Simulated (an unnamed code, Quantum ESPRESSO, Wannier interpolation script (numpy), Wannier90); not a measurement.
## 2H MoBr2 monolayer: anisotropy of the anomalous Hall effect

Aim: see how the Hall vector of 2H MoBr2 monolayer follows the direction of the moments.

Main program and level: unnamed code; PBE with U = 1 eV on Mo, plane waves, spinors with spin–orbit coupling; Wannier interpolation.

### 1. The structure

The cell holds 3 atoms: 1 Mo and 2 Br. Cell: a = 3.491 Å, b = 3.491 Å, c = 16.550 Å, α = 90.0°, β = 90.0°, γ = 120.0°. own sheet built from covalent radii, 13 A of vacuum; start for a relaxation. Vacuum lies along c.

 

### 2. Coarse relaxation

The built sheet is only a guess, so atoms and in-plane cell are relaxed first, cheaply: no spin–orbit coupling and a coarse mesh. The height of the cell is held.

File input.yaml:

```yaml
crystal:
  lattice:
    - [3.49076, 0.0, 0.0]
    - [-1.74538, 3.023087, 0.0]
    - [0.0, 0.0, 16.55]
  atoms:
    - { symbol: Mo, position: [0.0, 0.0, 0.5], spin: 2.0 }
    - { symbol: Br, position: [0.33333333, 0.66666667, 0.60721453] }
    - { symbol: Br, position: [0.33333333, 0.66666667, 0.39278547] }
magnetization:
  spin_polarized: true
kpoints:
  mp_grid: { grid: [6, 6, 1] }
scf:
  occupations: { method: fermi_dirac, width: 0.05 }
  max_iter: 100
hamiltonian:
  xc: pbe
  hubbard: { sites: [{ species: Mo, l: d, u_eff: 1.0 }] }
relax:
  adjacent_minimum: "off"
  f_tol: 0.05
  max_steps: 40
  cell: { fix: [c, alpha, beta] }
```

On the command line:

```sh
$ dft run input.yaml --threads 4 --pin off --max-ram 10240MiB --backend cpu --events-out ev --progress --plain --runs-dir out
```

Numbers of over 12 decimals in the logs are rounded to 6 here.

Log:

```text
Mo: projections on atomic orbitals take those of the free atom [Ar 3d10] 4s2 4p6 4d5 5s1, of charge +0.00 (hamiltonian.pseudopotentials.projection_atoms); the dataset's partial waves leave at most 6.0e-6 of an orbital's norm unspanned inside its sphere
[...]
cell:  # Å, volume = 181.3613 Å³
    - [3.557198, 7.376073948544095e-18, 0]
    - [-1.778599, 3.080624, 0]
    - [0, 0, 16.55]
  atoms:
    - { symbol: Mo, position: [3.7007434429898756e-17, 3.2895496857430816e-17, 0.500000] }
    - { symbol: Br, position: [0.333333, 0.666667, 0.604175] }
    - { symbol: Br, position: [0.333333, 0.666667, 0.395825] }
[key lines of the parts left out:]
SCF converged after 8 iterations
Magnetization: 2.0140 μB (15.0070 up, 12.9930 down)
Free energy (F): -10521.165129 eV
Fermi energy:    1.392279 eV
P = ⅓ Tr σ = 0.0292 GPa (0.292 kbar)
```

Wall time 6.7 s (4 threads of Arm Neoverse V2, shared host); peak memory 0.46 GiB; 23 s of CPU time.

Relaxation path:

| step | energy less that of the first step (eV) | largest force component (eV/Å) | pressure (GPa) | volume (Å³) |
| --- | --- | --- | --- | --- |
| 1 | 0.0000 | 0.1824 | 0.18 | 174.65 |
| 2 | -0.0081 | 0.3198 | 0.42 | 183.57 |
| 3 | -0.0210 | 0.0214 | 0.10 | 180.83 |
| 4 | -0.0212 | 0.0071 | 0.03 | 181.36 |
| 5* | -0.0215 | 0.0071 | 0.03 | 181.36 |

Relaxation steps marked * repeat the geometry before them on a plane-wave basis chosen anew for their cell, so energy and pressure can jump there.

Forces are held to the 12 operations that the run works with; a distortion that breaks them can't arise in this run.

```
cell as run  before  after  change
      a (Å)   3.491  3.557  +1.9 %
      b (Å)   3.491  3.557  +1.9 %
```

The atoms that moved most (Å, along periodic axes as changes of fractional coordinates times the final cell, across vacuum about the mean position):

```csv
atom,dx,dy,dz,length
Br3,0.000,0.000,0.050,0.050
Br2,0.000,0.000,-0.050,0.050
```

Final coordinates:

```xyz
3
Lattice="3.5572 0.0000 0.0000 -1.7786 3.0806 0.0000 0.0000 0.0000 16.5500" Properties=species:S:1:pos:R:3
Mo    0.0000    0.0000    8.2750
Br    0.0000    2.0537    9.9991
Br    0.0000    2.0537    6.5509
```

### 3. Relaxation

A finer mesh and a tighter force limit carry the relaxation on; a new start also renews the basis for the changed cell.

input.yaml, the sections that differ from step 2:

```yaml
crystal:
  lattice:
    - [3.557197861, 0.0, 0.0]
    - [-1.7785989305, 3.0806237139, 0.0]
    - [0.0, 0.0, 16.55]
  atoms:
    - { symbol: Mo, position: [0.0, 0.0, 0.5], spin: 2.0 }
    - { symbol: Br, position: [0.3333333333, 0.6666666667, 0.6041745883] }
    - { symbol: Br, position: [0.3333333333, 0.6666666667, 0.3958254117] }
kpoints:
  mp_grid: { grid: [8, 8, 1] }
relax:
  adjacent_minimum: "off"
  f_tol: 0.01
  max_steps: 60
  cell: { fix: [c, alpha, beta] }
# magnetization, scf, hamiltonian: as in step 2
```

Log:

```text
[...]
Crystal: 3 atoms, lattice volume = 181.361 Å³
Basis set: ecut = 420 eV, 3493 PW (Γ), exchange–correlation on 48×48×240 points (8 copies of the dense FFT grid, shifted against one another)
Bands: 19, of which v1, the nominal top of the filled ones, is band 14 counted from 1 (13 counted from 0)
Symmetry: 12 space group operations
[...]
Occupation matrices written to <dir>
--- Relaxed structure (3 steps of the walk, 2 accepted, 1 SCFs on fresh bases) ---
[...]
cell:  # Å, volume = 181.2710 Å³
    - [3.556312, 0.0, 0]
    - [-1.778156, 3.079857, 0]
    - [0, 0, 16.55]
  atoms:
    - { symbol: Mo, position: [0, -2.878355989888597e-17, 0.500000] }
    - { symbol: Br, position: [0.333333, 0.666667, 0.604082] }
    - { symbol: Br, position: [0.333333, 0.666667, 0.395918] }
[key lines of the parts left out:]
SCF converged after 5 iterations
Magnetization: 2.0002 μB (15.0001 up, 12.9999 down)
Free energy (F): -10521.169598 eV
Fermi energy:    1.403444 eV
P = ⅓ Tr σ = -0.0008 GPa (-0.008 kbar)
```

It took 6.3 s on 4 threads; peak memory 0.47 GiB; 23 s of CPU time.

Little changed from the start: no atom moved by 0.005 Å and no cell edge by 0.1 %.

The relaxations use PAW potentials, the runs below norm-conserving ones.

### 4. SCF on spinors, the unnamed code

Anomalous and spin Hall currents need spin–orbit coupling here, so the states are spinors from the start. The run fixes the density and the energy scale for the windows of the Wannier step. With the coupling on, the direction of the moments lowers the symmetry and decides which components may be finite. A path through the zone is solved too, as a test for the model.

Starting order: parallel moments, majority spin along (0.00, 0.00, 1.00).

File input.yaml:

```yaml
crystal:
  lattice:
    - [3.5563120748, 0.0, 0.0]
    - [-1.7781560374, 3.0798566005, 0.0]
    - [0.0, 0.0, 16.55]
  atoms:
    - { symbol: Mo, position: [0.0, 0.0, 0.5], spin: 2.0, spin_axis: [0.0, 0.0, 1.0] }
    - { symbol: Br, position: [0.3333333333, 0.6666666667, 0.6040819215] }
    - { symbol: Br, position: [0.3333333333, 0.6666666667, 0.3959180785] }
kpoints:
  mp_grid: { grid: [7, 7, 1] }
  band_path:
    path:
      - [0.0, 0.0, 0.0]
      - [0.5, 0.0, 0.0]
      - [0.3333333333, 0.3333333333, 0.0]
      - [0.0, 0.0, 0.0]
    npoints: 15
scf:
  occupations: { method: fermi_dirac, width: 0.05 }
  n_extra_bands: 10
  max_iter: 120
hamiltonian:
  xc: pbe
  pseudopotentials: { kind: nc_fr }
  hubbard: { sites: [{ species: Mo, l: d, u_eff: 1.0 }] }
magnetization:
  noncollinear: true
  spin_orbit: true
basis:
  ecutwfc: 870.0
output:
  write_bands: true
  eigenvalues: true
checkpoint:
  write: ck
```

Log:

```text
Warning: basis.ecutwfc = 870 eV is below the records' recommended 1088.45545 eV, and the density's cutoff is lower with it unless basis.ecutrho_ratio is high enough to keep the records' density cutoff: compare with a run at a higher cutoff
[...]
Crystal: 3 atoms, lattice volume = 181.271 Å³
Basis set: ecut = 870 eV, 10669 PW (Γ)
[...]
k-point 0: bands = [... 24 lower, -0.7647, 0.6687, 0.9098, 0.9560, 1.3277, 1.5504, 2.1995, 2.3622, ... 6 higher]
  k-point 1: bands = [... 24 lower, -0.9142, 0.6176, 0.7726, 0.8557, 1.3717, 1.7333, 2.2299, 2.2564, ... 6 higher]
  k-point 2: bands = [... 24 lower, -1.1934, 0.3796, 0.7923, 0.8675, 1.7368, 2.1752, 2.3934, 2.5562, ... 6 higher]
  k-point 11: bands = [... 24 lower, -0.7574, 0.5305, 1.1227, 1.6487, 2.0615, 2.2853, 2.5722, 2.8925, ... 6 higher]
Occupation matrices written to <dir>
[key lines of the parts left out:]
SCF converged after 17 iterations
Magnetization: |M| = 1.9951 μB,  M = (-0.0000, -0.0000, +1.9951) μB
Free energy (F): -2767.363915 eV
Fermi energy:    1.423681 eV
```

Run time: 51 s. Hardware: 4 threads; peak memory 2.3 GiB; 3.3 min of CPU time.

This step gave:

| Item | Value |
| --- | --- |
| Fermi energy | 1.424 eV |
| magnetization | 1.995 μB |

The run ends ferromagnetic, in the typed pattern.

The cutoff lies under the one recommended for these potentials, to save time; total energies need not be converged at it.

### 5. Topological invariants

The run restarts from the converged density, follows the filled states over planes of the zone, and reads parities where the symmetry of the state allows it.

input.yaml, the sections that differ from step 4:

```yaml
kpoints:
  mp_grid: { grid: [7, 7, 1] }
checkpoint:
  read: ck
output:
  topological_invariants: true
# crystal, scf, hamiltonian, magnetization, basis: as in step 4
```

Log:

```text
[...]
Crystal: 3 atoms, lattice volume = 181.271 Å³
Basis set: ecut = 870 eV, 10669 PW (Γ)
Bands: 38, of which v1, the nominal top of the filled ones, is band 28 counted from 1 (27 counted from 0)
Symmetry: 6 space group operations + 6 with time reversal
[...]
k-points: 12 of 49 (time reversal used)
[...]
the run has no time-reversal symmetry; each plane has a Chern number C
  bands 28 and 29 are separated throughout the plane, as estimated from the states at the SCF's k-points
  smallest direct gap kept (no minimum is searched for): 0.3117 eV, known to 1.3e-3 eV, at k = (0.6681, 0.6681, 0.0000) in reciprocal vectors
  plane       C
  k3 = 0      0
[key lines of the parts left out:]
Converged-ψ floor refinement (derivative, response, wavefunction or occupation consumer): ⟨swp⟩=10.3  Hψ=2014  notcnv=0
SCF converged after 3 iterations
Magnetization: |M| = 1.9951 μB,  M = (-0.0000, +0.0000, +1.9951) μB
Free energy (F): -2767.363915 eV
Fermi energy:    1.423685 eV
```

Elapsed: 57 s, on 4 threads; peak memory 2.3 GiB.

Planes of the zone:

```
normal   place          result
    b3  centre  Chern number 0
```

All planes carry Chern number 0, so the filled bands give no quantised Hall current. But these bands overlap the next ones in energy by 0.32 eV, so the system conducts: the index belongs to the lowest 28 bands, and no quantised response follows.

### 6. Wannier functions

Hall sums need up to millions of k-points, far too many to solve directly. Wannier functions carry the Hamiltonian from a coarse mesh to any point. States in the frozen window are kept exactly on the mesh, and the wide outer window gives the s and p orbitals states to project on.

Trial orbitals: Mo 5s, Mo 4d, Br 4s and Br 4p (28 spinor functions). The windows are counted from the Fermi energy of the run before: outer to 10.0 eV above it, frozen to 1.7 eV.

input.yaml: that of step 5 with these lines changed.

```diff
@@ -26,3 +26,12 @@
   read: ck
+  post_process_only: true
 output:
-  topological_invariants: true
+  wannier:
+    kmesh: [5, 5, 1]
+    projections:
+      - { species: Mo, l: s, shell: 5 }
+      - { species: Mo, l: d, shell: 4 }
+      - { species: Br, l: s, shell: 4 }
+      - { species: Br, l: p, shell: 4 }
+    seedname: w
+    disentanglement: { window: [-16.12, 11.43], frozen_window: [-16.12, 3.14] }
```

Log:

```text
[...]
davidson cushion auto → off  (block headroom 10 ≥ Hubbard manifold empty extent 5; pin scf.eigensolver.cushion to override)
Crystal: 3 atoms, lattice volume = 181.271 Å³
Basis set: ecut = 870 eV, 10669 PW (Γ)
Bands: 38, of which v1, the nominal top of the filled ones, is band 28 counted from 1 (27 counted from 0)
Symmetry: 6 space group operations + 6 with time reversal
[...]
--- Band table (eV; the first three rows and the last of 12) ---
  k-point 0: bands = [... 24 lower, -0.7647, 0.6687, 0.9098, 0.9560, 1.3277, 1.5504, 2.1995, 2.3622, ... 6 higher]
  k-point 1: bands = [... 24 lower, -0.9142, 0.6176, 0.7726, 0.8557, 1.3717, 1.7333, 2.2299, 2.2564, ... 6 higher]
  k-point 2: bands = [... 24 lower, -1.1934, 0.3796, 0.7923, 0.8675, 1.7368, 2.1752, 2.3934, 2.5562, ... 6 higher]
  k-point 11: bands = [... 24 lower, -0.7574, 0.5305, 1.1227, 1.6487, 2.0615, 2.2853, 2.5722, 2.8925, ... 6 higher]
[key lines of the parts left out:]
Magnetization: |M| = 1.9951 μB,  M = (-0.0000, +0.0000, +1.9951) μB
Free energy (F): -2767.363915 eV
Fermi energy:    1.423681 eV
```

The job ended after 48 s (4 threads; peak memory 1.7 GiB).

The run warns that some states missed the solver's threshold; the test on the path below shows whether that reached the model.

The run wrote the overlaps, projections and energies for the next step.

### 7. Berry-phase sums

Now the model is summed over the zone. Several meshes show the convergence; the finer ones use the symmetry of the state to skip equivalent points.

A script picks the subspace from the projections, lowers the spread by a short descent, and takes spin and orbital operators from the orthonormalised projections. Pairs of states closer than 0.02 eV are damped in the spin and orbital sums (the key broadening serves the optics alone). Meshes are rounded to multiples of the Wannier mesh, and the results are averaged over the point group, which imposes its zeros and equalities. The tops of the windows are set anew from the energies on the Wannier mesh. The cell holds 16.6 Å along the normal, vacuum included. Logs give S/cm of that cell; tables and results give the sheet's conductance, and components with a current or field along the normal have no meaning. The axis is that of the majority spin, which the programs print as a positive magnetization.

File berry.in:

```
seed = w
model = projections
fermi_energy = 1.42368
temperature = 100
threads = 4
electrons = 20
moments = -0.000 -0.000 1.374  -0.000 0.000 0.057  -0.000 -0.000 0.057
meshes = 55 55 1  115 115 1  170 170 1
reduce_mesh = true
outer_window = -16.12 11.05
frozen_window = -16.12 3.39
subspace_iterations = 15
spread_steps = 150
start = atomic
broadening = 0.1
plane = -0.5 -0.5 -0.0  1 0 0  0 1 0
plane_points = 61
node_window = 0.2
node_mesh = 14
tight_binding_limit = true
bands_file = bands.tsv
path = 0 0 0  0.5 0 0  0.33333333 0.33333333 0  0 0 0
check_window = 1.5
```

On the command line:

```sh
$ python berry.py berry.in
```

Log:

```text
Wannier interpolation of Berry-phase quantities

 bands 58, functions 28, k-points 25 (5 5 1), neighbours 8
 states in the outer window: 46 to 49; frozen: 25 to 27
 subspace: Omega_I = 36.3973 A^2 after 15 iterations; least singular value of the projections 3.31e-01; spread descent 150 steps; share on the trial orbitals 0.9850
 total spread 42.6533 A^2
   n      centre (A)                     spread (A^2)
   1   -0.0001   -0.0455    8.2750     1.4847
   2    0.0000    0.0123    8.2750     1.8349
   3    0.0000   -0.0270    8.2749     2.7204
   4    0.0001    0.0109    8.2750     1.9557
   5    0.0001    0.0017    8.2750     1.4148
   6    0.0000   -0.0025    8.2750     1.5710
[...]
sums are averaged over 12 operations of the point group (6 with time reversal)
 Fermi level of the model for 20 electrons at 100 K: 1.4205 eV (-3 meV from the typed one)

 bands on the path within 1.5 eV of the Fermi level: miss against the run's own, r.m.s. 15.9 meV, largest 52 meV (679 levels)
 model ready after 3 s

 anomalous Hall conductivity at the Fermi level (S/cm)
   mesh            T = 0: yz          zx          xy    |  T: yz          zx          xy       seconds   points summed
   55   55    1          0.0         0.0      -146.3  |         0.0         0.0      -143.6       1.0      3025
  115  115    1          0.0         0.0      -145.1  |         0.0         0.0      -142.7       0.8      2500
  170  170    1          0.0         0.0      -146.4  |         0.0         0.0      -143.4       1.7      5250
 mesh 55 55 1: spin Hall z:xy x:yz y:zx      64.1      -3.9      -2.6; orbital     282.5    -151.3     242.6; Nernst   0.000   0.000   0.205
 mesh 115 115 1: spin Hall z:xy x:yz y:zx      62.8      -3.9      -2.6; orbital     281.4    -151.2     242.0; Nernst   0.000   0.000   0.206
 mesh 170 170 1: spin Hall z:xy x:yz y:zx      63.2      -3.9      -2.6; orbital     281.9    -151.2     242.6; Nernst   0.000   0.000   0.204
 without the off-diagonal position elements, mesh 115 115 1, at T:         0.0         0.0      -138.2
 largest part removed by the averaging on the shifted mesh 55 55 1 (noise of model and mesh): ahc 0, shc 0, ohc 7

 at the Fermi level, T = 100 K: states below 20.000, density of states 1.524 /eV a cell
 anomalous Nernst conductivity yz zx xy (A/(m K)):     0.000     0.000     0.204
 plasma energies xx yy zz (eV):    1.034    1.034    0.000
 spin moment of the model (muB):    0.000    0.000    1.996
 orbital moment about the atoms (muB):   0.0000   0.0000  -0.1065
 spin Hall conductivity ((hbar/e) S/cm); rows current, columns field
   x         0.0        0.0        0.0
             0.0        0.0       -3.9
             0.0        2.6        0.0
   y         0.0        0.0        3.9
             0.0        0.0        0.0
            -2.6        0.0        0.0
   z         0.0       63.2        0.0
           -63.2        0.0        0.0
             0.0        0.0        0.0
 orbital (atom-centred) Hall conductivity ((hbar/e) S/cm); rows current, columns field
   x         0.0        0.0        0.0
             0.0        0.0     -151.2
             0.0     -242.6        0.0
   y         0.0        0.0      151.2
             0.0        0.0        0.0
           242.6        0.0        0.0
   z         0.0      281.9        0.0
          -281.9        0.0        0.0
             0.0        0.0        0.0
[...]
curvature map on 61 x 61 points: largest |Omega| x y z (A^2)        0.2        0.3       36.7

 touching points of neighbouring bands within 0.2 eV: 0 found (0 s; the search isn't exhaustive)
    k (fractional)              lower band  E-EF (eV)  Chern number

 done after 9 s
```

It took 9.5 s on 4 threads; peak memory 0.15 GiB; 23 s of CPU time.

The model follows the run's bands within 1.5 eV of the Fermi energy to 16 meV r.m.s. and 52 meV at worst, inside the 50 and 400 meV that were set as limits.

On the meshes from coarse to fine the Hall conductance at 100 K reads -0.614, -0.610 and -0.613 e²/h. The last step changes it by under 1 %, so at the Fermi energy the sum has settled for this model.

On the meshes from coarse to fine the spin Hall component z:xy at 100 K reads 0.274, 0.268 and 0.270 (hbar/e) e²/h. The last step changes it by under 1 %, so at the Fermi energy the sum has settled for this model.

T = 100 K, mesh [170, 170, 1]. The anomalous Hall conductivity, xy by shift of the Fermi energy, zero at the neutral filling:

shift of the Fermi energy (eV), anomalous Hall conductivity, xy (e²/h) and a bar from the least value:
```
    -1.50       0.00 ###################
    -1.40       0.00 ###################
    -1.35       0.00 ###################
    -1.25       0.00 ###################
    -1.20       0.00 ###################
    -1.10      -0.02 ###################
    -1.00      -0.01 ###################
    -0.95      -0.03 ###################
    -0.85      -0.04 ###################
    -0.75      -0.03 ###################
    -0.70      -0.15 ##################
    -0.60      -1.81 #
    -0.55      -1.43 #####
    -0.45      -1.13 ########
    -0.35      -0.59 #############
    -0.30      -0.24 #################
    -0.20      -0.17 #################
    -0.10      -0.14 ##################
    -0.05      -0.38 ###############
     0.00      -0.61 #############
     0.05      -0.75 ############
     0.10      -0.83 ###########
     0.20      -0.61 #############
     0.30      -0.39 ###############
     0.35      -0.35 ################
     0.45      -0.31 ################
     0.55      -0.33 ################
     0.60      -0.35 ################
     0.70      -0.69 ############
     0.75      -1.12 ########
     0.85      -1.36 ######
     0.95      -1.92 
     1.00      -0.54 ##############
     1.10       1.10 ##############################
     1.20       0.52 ########################
     1.25       0.26 ######################
     1.35       0.10 ####################
     1.40       0.05 ####################
     1.50       0.01 ###################
```

T = 100 K, mesh [170, 170, 1]. Table of spin Hall conductivity, z:xy by shift of the Fermi energy, zero at the neutral filling:

```csv
shift of the Fermi energy (eV),"spin Hall conductivity, z:xy ((hbar/e) e²/h)"
-1.50,0.009
-1.40,0.009
-1.30,0.009
-1.20,0.009
-1.10,0.002
-1.00,-0.034
-0.90,-0.056
-0.80,-0.045
-0.65,0.397
-0.55,0.569
-0.45,0.427
-0.35,0.155
-0.25,-0.067
-0.15,-0.075
-0.05,0.115
0.00,0.27
0.05,0.34
0.15,0.361
0.25,0.219
0.35,0.156
0.45,0.132
0.55,0.133
0.65,0.141
0.80,0.602
0.90,1.38
1.00,0.317
1.10,-0.187
1.20,-0.044
1.30,0.049
1.40,0.021
1.50,0.002
```

[end of part 1 of 2]

[Logs and program files are shortened in this print: banners, set-up blocks, solver, clock and traceback lines can be left out without a mark of their own.]

[Logs are printed without paths, hosts, clocks, repeated set-up lines and the standing remarks that a program may print on its own settings, such as how far it seeks lower states.]

[Hosts, paths, dates, database ids (printed as entryN), source tags and the programs' standing remarks are cut or masked in the printed files.]

[Where a cell is said to come from a database of computed structures, the database is the Materials Project.]

[Lattice constants of own cells that a recipe calls measured were typed without a cited source.]

[This study's Quantum ESPRESSO runs used version 7.5.]
